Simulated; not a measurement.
## MgBiS3 (built on the sites of a database entry of BaBiO3): following an unstable mode

Which phase does MgBiS3 (built on the sites of a database entry of BaBiO3) fall into along its unstable mode, and how much energy does it gain?

Method: DFT RPBE, scalar-relativistic, plane waves, PAW.

This is a report of a sequence of runs, with most program output left out.

The structure was built from a prototype and need not be the compound's stable phase.

## (1) Set-up

It takes space group Pm-3m (No. 221, cubic). The conventional cell has a = 5.224 Å, b = 5.224 Å, c = 5.224 Å, α = 90.00°, β = 90.00°, γ = 90.00°. Nearest to Mg lie 12 S at 3.69 Å. Bi has 6 S at 2.61 Å nearest. Nearest to S lie 2 Bi at 2.61 Å. Farther neighbours and most contacts between anions are not listed.

## (2) Phonons on a q mesh

The cell comes from relaxations at this level that are not shown. Stability and thermal properties need the whole zone. Linear response on a 2×2×2 q mesh gives force constants as far as a supercell of that size would.

Contents of input.yaml:

```yaml
crystal:
  lattice:
    - [5.2242540258, 0.0, 0.0]
    - [0.0, 5.2242540258, 0.0]
    - [0.0, 0.0, 5.2242540258]
  atoms:
    - { symbol: Mg, position: [0.5, 0.5, 0.5] }
    - { symbol: Bi, position: [0.0, 0.0, 0.0] }
    - { symbol: S, position: [0.0, 0.5, 0.0] }
    - { symbol: S, position: [0.5, 0.0, 0.0] }
    - { symbol: S, position: [0.0, 0.0, 0.5] }
kpoints:
  mp_grid: { grid: [8, 8, 8] }
hamiltonian:
  xc: rpbe
scf:
  occupations: { method: methfessel_paxton, width: 0.2 }
output:
  eigenvalues: true
phonons:
  method: dfpt
  qmesh: [2, 2, 2]
  temperatures: { t_max: 1000, t_step: 50 }
  qpath:
    path:
      - [[0.0, 0.0, 0.0], [0.0, 0.5, 0.0], [0.5, 0.5, 0.0], [0.0, 0.0, 0.0], [0.5, 0.5, 0.5], [0.0, 0.5, 0.0]]
      - [[0.5, 0.5, 0.5], [0.5, 0.5, 0.0]]
    npoints: 10
```

On the command line:

```console
$ dft run input.yaml --threads 8 --pin off --max-ram 14336MiB --backend cpu --events-out ev --progress --plain --runs-dir out
```

Run time: 86 s. Hardware: 8 threads of Intel Xeon Platinum 8488C (Sapphire Rapids), shared host; peak memory 1.6 GiB.

Numbers from this step:

* volume per atom: 28.52 Å³
* gap on the k-mesh: 0 eV
* sum-rule residual before enforcement: 3.26e-5 eV/Å²
* lowest frequency on the path: -192.9 cm⁻¹
* point group: m-3m
* highest frequency on the path or at a solved wavevector: 341.0 cm⁻¹
* highest optical mode at the zone centre (no LO-TO term): 265.8 cm⁻¹
* lowest optical zone-centre mode: -192.9 cm⁻¹
* lowest mode on the q mesh (acoustic modes at Γ apart): -192.9 cm⁻¹

Frequencies (cm⁻¹) solved at each irreducible wavevector; negative means imaginary. Frequencies by wavevector, by row:

```
q in reciprocal lattice units  star  mode 1  mode 2  mode 3  mode 4  mode 13  mode 14  mode 15
                        0 0 0     1  -192.9  -192.9  -192.9  -178.1    265.8    265.8    265.8
                     0 0 -0.5     3  -183.1  -183.1  -172.4  -127.8      271      271    332.6
                  0 -0.5 -0.5     3  -186.6  -186.6  -171.7  -140.6    277.6    320.8      336
               -0.5 -0.5 -0.5     1  -191.6  -191.6  -191.6    -173    320.1    320.1      341
```

Interpolated from a 2×2×2 q mesh. Phonon branches along the path, in cm⁻¹:

```
    point  branch 1  branch 2  branch 3  branch 4  branch 12  branch 13  branch 14  branch 15
        Γ      -193      -193      -193      -178         26        266        266        266
  halfway      -188      -188      -175      -169         86        268        268        300
        X      -183      -183      -172      -128        117        271        271        333
  halfway      -188      -170      -169      -169        120        274        299        332
        M      -187      -187      -172      -141        123        278        321        336
  halfway      -188      -178      -172      -171         90        271        296        304
        Γ      -193      -193      -193      -178         26        266        266        266
  halfway      -186      -186      -169      -150         92        297        297        309
        R      -192      -192      -192      -173        126        320        320        341
  halfway      -185      -177      -176      -169        122        298        303        331
        X      -183      -183      -172      -128        117        271        271        333
jump to R      -192      -192      -192      -173        126        320        320        341
  halfway      -188      -188      -172      -172        125        301        320        336
        M      -187      -187      -172      -141        123        278        321        336
```

Symmetry leaves 4 wavevectors to solve. The lowest mode among them, the acoustic zeros apart, lies at Γ and is imaginary, 192.9i cm⁻¹, so the energy falls along it.

## (3) The mode frozen in, largest atomic shift 0 Å

The mode followed lies at Γ with frequency 192.9i cm⁻¹ and is 3-fold degenerate, the softest among the wavevectors solved. At small amplitude the distorted cell has space group no. 99 by a symmetry search on the positions. The undistorted cell that holds it gives the zero of energy on the same k mesh.

input.yaml, the sections that differ from step 2:

```yaml
output:
  forces: true
  stress: true
  eigenvalues: true
# crystal, kpoints, hamiltonian, scf: as in step 2
# phonons: removed
```

Run time: 0.93 s. Hardware: 8 threads; peak memory 0.64 GiB; 5.5 s of CPU time.

This run has no spin polarisation although its electron count is odd.

This step gave:

```
pressure                         : -5.96e-4 GPa
energy from the undistorted cell : 0 meV/atom
```

## (4) The mode frozen in, largest atomic shift 0.6 Å

The atoms are moved along the unstable eigenvector, the largest shift by 0.6 Å, with the cell fixed.

input.yaml, the sections that differ from step 3:

```yaml
crystal:
  lattice:
    - [5.2242540258, 0.0, 0.0]
    - [0.0, 5.2242540258, 0.0]
    - [0.0, 0.0, 5.2242540258]
  atoms:
    - { symbol: Mg, position: [0.5, 0.3851510671, 0.5] }
    - { symbol: Bi, position: [0.0, -0.0017873814, 0.0] }
    - { symbol: S, position: [0.0, 0.5063998482, 0.0] }
    - { symbol: S, position: [0.5, 0.0461595736, 0.0] }
    - { symbol: S, position: [0.0, 0.0461595736, 0.5] }
# kpoints, hamiltonian, scf, output: as in step 3
```

Wall time 2.3 s (8 threads); peak memory 0.67 GiB; 17 s of CPU time.

This step gave:

```
pressure                         : 0.3313 GPa
energy from the undistorted cell : -154.8 meV/atom
```

The energy, extrapolated to zero smearing, is -154.81 meV/atom against the undistorted cell.

The run ends at a pressure of 0.33 GPa, with forces up to 1.5 eV/Å.

## (5) Energy along the mode, all amplitudes (two of the runs are shown above)

An imaginary frequency means negative curvature, so the energy should fall and then rise again as anharmonic terms take over.

This step gave:

```yaml
depth_at_the_lowest_point_sampled: 154.8 meV/atom
largest_atomic_shift_at_that_point: 0.6 Å
```

Energy from the parent against largest atomic shift:

```
largest atomic shift (Å)  energy from the parent (meV/atom)
                   0.000                                  0
                   0.040                             -0.763
                   0.080                              -3.05
                   0.140                              -9.32
                   0.220                              -22.9
                   0.320                              -47.9
                   0.450                              -92.0
                   0.600                               -155
```

Displacement at unit largest shift by atom:

```
atom  x (Å)  y (Å)  z (Å)  size
 Mg1   0.00  -1.00   0.00  1.00
 Bi2   0.00  -0.02   0.00  0.02
  S3   0.00   0.06   0.00  0.06
  S4   0.00   0.40   0.00  0.40
  S5   0.00   0.40   0.00  0.40
```

The lowest of the steps tried is the last one, at 0.6 Å, 155 meV/atom below the parent; the bottom of the well need not coincide with a step.

## (6) Relaxing from the distorted cell

Starting from the lowest point found, all atoms and the cell are let go, so that strain and other modes of the same symmetry can join in.

Edit input.yaml of step 4 so:

```diff
@@ -21 +21,6 @@
   eigenvalues: true
+relax:
+  adjacent_minimum: "off"
+  f_tol: 0.002
+  max_steps: 120
+  cell: { stress_tol: 0.03 }
```

It took 58 s on 8 threads; peak memory 0.85 GiB; 7.3 min of CPU time.

Relaxation path:

```
step  energy less that of the first step (eV)  largest force component (eV/Å)  pressure (GPa)  volume (Å³)
   1                                   0.0000                          1.5369            0.33       142.58
   2                                  -0.5024                          1.5654            0.10       144.64
   3                                  -0.9856                          1.2979            0.09       146.35
   4                                  -1.4304                          0.7994            0.39       146.97
   5                                  -1.7646                          0.2418            0.41       149.47
   6                                  -1.8971                          0.2992            1.18       152.02
   7                                  -1.9635                          0.6034            0.19       156.40
   8                                  -1.9346                          1.4794            0.55       160.98
   9                                  -1.9940                          0.3756            0.10       158.94
  10                                  -2.0030                          0.0224            0.06       160.98
  11                                  -2.0030                          0.0092           -0.01       161.23
  12                                  -2.0031                          0.0027           -0.01       161.14
  13                                  -2.0031                          0.0009            0.00       161.13
 14*                                  -2.0288                          0.0150            0.25       161.13
  15                                  -2.0405                          0.0253            0.13       164.46
  16                                  -2.0434                          0.4172            0.28       171.07
  17                                  -2.0464                          0.1904           -0.11       172.12
  18                                  -2.0475                          0.0052            0.00       172.02
  19                                  -2.0475                          0.0004            0.01       172.05
 20*                                  -2.0484                          0.0005            0.00       172.05
```

Relaxation steps marked * repeat the geometry before them on a plane-wave basis chosen anew for their cell, so energy and pressure can jump there. Relaxation step 8 was tried and not accepted.

Forces are held to the 8 operations that the run works with; a distortion that breaks them can't arise in this run.

```
     cell as run  before  after   change
           a (Å)   5.224  5.040   -3.5 %
           b (Å)   5.224  6.773  +29.7 %
           c (Å)   5.224  5.040   -3.5 %
volume (Å³/atom)   28.52  34.41  +20.7 %
```

The atoms that moved most (Å, as changes of fractional coordinates times the final cell):

```
atom     dx      dy     dz  length
 Mg1  0.000  -1.278  0.000   1.278
  S3  0.000   0.608  0.000   0.608
  S5  0.000   0.506  0.000   0.506
  S4  0.000   0.506  0.000   0.506
 Bi2  0.000  -0.343  0.000   0.343
```

This step gave:

| Item | Value |
| --- | --- |
| pressure | 0.003813 GPa |
| volume per atom | 34.41 Å³ |

The distorted start has space group P4mm; the relaxation ends in P4mm.

## (7) The new phase in its own primitive cell

The relaxed structure is symmetrised, reduced to its primitive cell and relaxed tightly, as its phonons need.

input.yaml, the sections that differ from step 6:

```yaml
crystal:
  lattice:
    - [5.039963754, 0.0, 0.0]
    - [0.0, 5.039963754, 0.0]
    - [0.0, 0.0, 6.7734277384]
  atoms:
    - { symbol: Mg, position: [0.5, 0.5, 0.8034769804] }
    - { symbol: Bi, position: [0.0, 0.0, 0.0524384154] }
    - { symbol: S, position: [0.0, 0.0, 0.4038151474] }
    - { symbol: S, position: [0.5, 0.0, 0.8790933879] }
    - { symbol: S, position: [0.0, 0.5, 0.8790933879] }
kpoints:
  mp_grid: { grid: [8, 8, 6] }
relax:
  adjacent_minimum: "off"
  f_tol: 0.001
  max_steps: 60
  cell: { stress_tol: 0.01 }
# hamiltonian, scf, output: as in step 6
```

The job ended after 13 s (8 threads; peak memory 0.79 GiB; 94 s of CPU time).

Little changed from the start: no atom moved by 0.005 Å and no cell edge by 0.1 %.

This step gave:

- pressure: -5.04e-4 GPa
- volume per atom: 34.42 Å³

The largest force component left is 0.83 meV/Å and the pressure is -0.001 GPa, within the tolerances set. The cell now holds 34.42 Å³/atom.

## (8) Modes of the new phase, k-mesh 8×8×6

A relaxed structure may still be a saddle point, so its zone-centre modes are computed. No field response is asked, since the mesh shows no gap.

input.yaml, the sections that differ from step 7:

```yaml
crystal:
  lattice:
    - [5.0406778938, 0.0, 0.0]
    - [0.0, 5.0406778938, 0.0]
    - [0.0, 0.0, 6.7723587804]
  atoms:
    - { symbol: Mg, position: [0.5, 0.5, 0.8035636068] }
    - { symbol: Bi, position: [0.0, 0.0, 0.0523606141] }
    - { symbol: S, position: [0.0, 0.0, 0.4037855813] }
    - { symbol: S, position: [0.5, 0.0, 0.8791037584] }
    - { symbol: S, position: [0.0, 0.5, 0.8791037584] }
output:
  eigenvalues: true
phonons:
  method: dfpt
# kpoints, hamiltonian, scf: as in step 7
# relax: removed
```

Wall time 38 s (8 threads); peak memory 1.9 GiB; 4.5 min of CPU time.

This step gave:

```
sum-rule residual before enforcement                    : 1.51e-4 eV/Å²
point group                                             : 4mm
highest optical mode at the zone centre (no LO-TO term) : 404.9 cm⁻¹
lowest optical zone-centre mode                         : 32.63 cm⁻¹
```

Patterns of degenerate modes are one choice out of their space. The modes at Γ (shares of kinetic energy by element, %):

```
mode  frequency (cm⁻¹)  symmetry  Mg %  Bi %  S %
   1               0.0  acoustic     7    63   29
   2               0.0  acoustic     7    63   29
   3               0.0  acoustic     7    63   29
   4              32.6         E     7     0   93
   5              32.6         E     7     0   93
   6              95.9         E    30    32   38
   7              95.9         E    30    32   38
   8             107.7        B1     0     0  100
   9             114.2        A1    66    14   20
  10             172.0        A1    25     6   69
  11             198.2         E    19     4   77
  12             198.2         E    19     4   77
  13             291.2         E    37     0   63
  14             291.2         E    37     0   63
  15             404.9        A1     1    17   82
```

Displacements in mode 5 (32.6 cm⁻¹), the largest set to 1:
```
Mg1 -0.33  0.00  0.00
Bi2 -0.02  0.00  0.00
S3   1.00  0.00  0.00
S4  -0.28  0.00  0.00
S5  -0.32  0.00  0.00
```

Displacements in mode 15 (404.9 cm⁻¹), the largest set to 1:
```
Mg1  0.00  0.00  0.13
Bi2  0.00  0.00 -0.18
S3   0.00  0.00  1.00
S4   0.00  0.00  0.03
S5   0.00  0.00  0.03
```

Before it was imposed, the acoustic sum rule was missed by 1.5e-4 eV/Å². Small misses are needed for a sound result but don't prove that mesh and cutoff are converged. The lowest optical mode is real, 32.6 cm⁻¹.

## (9) What came out

| Quantity | Value |
| --- | --- |
| unstable mode of the parent | q = (0, 0, 0), 193i cm⁻¹ |
| depth at the lowest point sampled | 155 meV/atom |
| largest atomic shift at that point | 0.6 Å |
| space group reached (within 0.01 Å) | P4mm |
| energy gained over the parent (first relaxation, on the mesh of the frozen mode) | 565 meV/atom |
| volume per atom, phase reached | 34.4 Å³ |
| lowest optical zone-centre mode, phase reached | 32.6 cm⁻¹ |
| highest optical mode at the zone centre (no LO-TO term), phase reached | 405 cm⁻¹ |

In words: Along this mode the structure falls into P4mm, 565 meV/atom below the parent. At the parent's cell the well is 154.8 meV/atom deep on the steps tried, with its lowest point at a shift of 0.6 Å. That is the last step tried, so the steps alone don't bracket the bottom of the well. Relaxing atoms and cell changes the gain by +410.49 meV/atom against the lowest step (energies at zero smearing). Most of the total comes from this relaxation. The new phase has no imaginary mode at the zone centre of its cell; other wavevectors were not checked. Of the 6 patterns followed to their end from this parent, this one ends 139 meV/atom above the lowest, Amm2. Each path keeps the symmetry of its pattern, so a lower phase may lie along a pattern not tried. With no gap, or one that is small against the smearing, the frequencies hang on the k mesh and the smearing, most of all near Kohn anomalies. The phonon runs are without spin polarisation, although the cell has an odd electron count. Spin-orbit coupling is left out, which can matter for the heavy elements here. The starting cell was built on a prototype and not taken from a measurement, so the phase need not exist.

[Logs are printed without paths, hosts, clocks, repeated set-up lines and the standing remarks that a program may print on its own settings, such as how far it seeks lower states.]

[Hosts, paths, dates, database ids (printed as entryN), source tags and the programs' standing remarks are cut or masked in the printed files.]
